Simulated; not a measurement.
# Calculated records

### Gap series from Al(100) / 3.5 Å vacuum / Al(100)

The cell holds 24 atoms: 24 Al. Its edges and angles: a = 2.862 Å, b = 2.862 Å, c = 62.028 Å, α = 90.0°, β = 90.0°, γ = 90.0°. It derives from Al. Regions: left lead, 12 atoms (12 Al); right lead, 12 atoms (12 Al). Vacuum lies along c.

```
method                                        : plane-wave DFT, r2SCAN, PAW files; density and current solved under bias between two reservoirs (Landauer), atoms on ideal sites
program                                       : unnamed code
settings of one run                           : cutoff 500 eV, 7×7×1 k-mesh, Fermi-Dirac occupations, smearing width 0.1 eV, left face Al(100), right face Al(100), gap width 3.5 A, plane to plane
cost                                          : 4 runs, 13 min in all on 8 threads of Arm Neoverse V2, shared host (the runs of this entry)
notes                                         : The program’s warnings: xc potential rough in thin density.
I/V at 0.25 V, gap 3.5 Å                      : 0.4339 G0 per cell
I/V at 0.25 V, gap 4.5 Å                      : 0.09684 G0 per cell
I/V at 0.25 V, gap 5.5 Å                      : 0.01608 G0 per cell
I/V at 0.25 V, gap 6.5 Å                      : 0.002058 G0 per cell
decay constant β over all gaps                : 1.78 Å⁻¹
decay constant β between the two widest gaps  : 2.06 Å⁻¹
apparent barrier ħ²β²/8m from the widest gaps : 4.03 eV
```

Between the two widest gaps the current (at 0.25 V) falls by a factor of 7.8 per ångström (β = 2.1 Å⁻¹), an apparent barrier of 4.0 eV. The gaps are counted from plane to plane of nuclei.

[Logs are printed without paths, hosts, clocks, repeated set-up lines and the standing remarks that a program may print on its own settings, such as how far it seeks lower states.]

[Hosts, paths, dates, database ids (printed as entryN), source tags and the programs' standing remarks are cut or masked in the printed files.]
